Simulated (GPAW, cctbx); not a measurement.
## BaO under hydrostatic strain (PBE): the 111 structure factor

Question: how do the X-ray and electron structure factors of 111 follow the lattice constant, and does the bonding part keep its size?

BaO (Fm-3m, 8 atoms in the cube) is run at 7 fixed lattice constants; settings at the smallest: PBE, 600 eV, 7×7×7 k-points, Fermi–Dirac width 0.02 eV. All densities: GPAW, PBE, all-electron density rebuilt from PAW, static atoms, no spin–orbit coupling; “free” means superposed spherical PBE atoms. F and V are absolute values.

| a (Å) | d (Å) | F free (e) | F crystal (e) | ΔF (e) | V free (V) | V crystal (V) | Δρ at the bond midpoint (e/Å³) |
| --- | --- | --- | --- | --- | --- | --- | --- |
| 5.3760 | 3.1038 | 163.53 | 162.02 | -1.51 | 8.091 | 8.521 | +0.01 |
| 5.4600 | 3.1523 | 164.01 | 162.50 | -1.51 | 7.832 | 8.255 | +0.01 |
| 5.5328 | 3.1944 | 164.42 | 162.90 | -1.52 | 7.616 | 8.035 | +0.01 |
| 5.6000 | 3.2332 | 164.79 | 163.27 | -1.52 | 7.425 | 7.839 | +0.01 |
| 5.7456 | 3.3172 | 165.56 | 164.02 | -1.53 | 7.032 | 7.440 | +0.01 |
| 5.8240 | 3.3625 | 165.95 | 164.41 | -1.54 | 6.833 | 7.238 | +0.01 |

**Problem.** Fit |V(111)| of the crystal against a and predict it at a = 5.6728 Å.

Take x = a − 5.6. Least squares by hand for |V| = A + B·x, n = 6: Σx = -0.06160, Σy = 47.3280, Σx² = 0.145667, Σxy = -0.8998. B = (nΣxy − ΣxΣy)/(nΣx² − (Σx)²) = -2.8537, A = (Σy − BΣx)/n = 7.8587. Residuals: +0.023, -0.003, -0.015, -0.020, -0.003, +0.019 V.

At x = 0.0728 the line gives 7.651 V.

A parabola through the same points has an x² coefficient of +0.8073 (r.m.s. residual 0.000, against 0.016 for the line) and gives 7.635 V.

The withheld run gives 7.636 V: the line misses by +0.015 and the parabola by -0.001 V, on a range of 1.283 V across the series. Its full row: a (Å) 5.6728, d (Å) 3.2752, F free (e) 165.18, F crystal (e) 163.65, ΔF (e) -1.53, V free (V) 7.225, V crystal (V) 7.636, Δρ at the bond midpoint (e/Å³) +0.01.

|V| falls by 0.160 V, or 2.0 %, for each per cent of expansion. The bonding part ΔF goes from -1.51 e at the smallest cell to -1.54 e at the largest, nearly constant. In V it is worth +5.3 to +5.9 %.

Wall times in the study that this comes from, which may hold more runs than are used here (BaO), on shared hosts:

| program | run | level | atoms | k-mesh | cutoff | hardware | runs | wall time |
| --- | --- | --- | --- | --- | --- | --- | --- | --- |
| GPAW | SCF and density | PBE | 2 | 7×7×7 | 600 eV | 4 MPI ranks of Arm Neoverse N1 | 7 | 8.8 to 11 s each |
| cctbx | structure factors | – | – | – | – | 1 thread of Arm Neoverse N1 | 7 | 0.41 to 0.58 s each |

Each time is that of one step. Some steps read the files of earlier runs, which need not all be listed here.
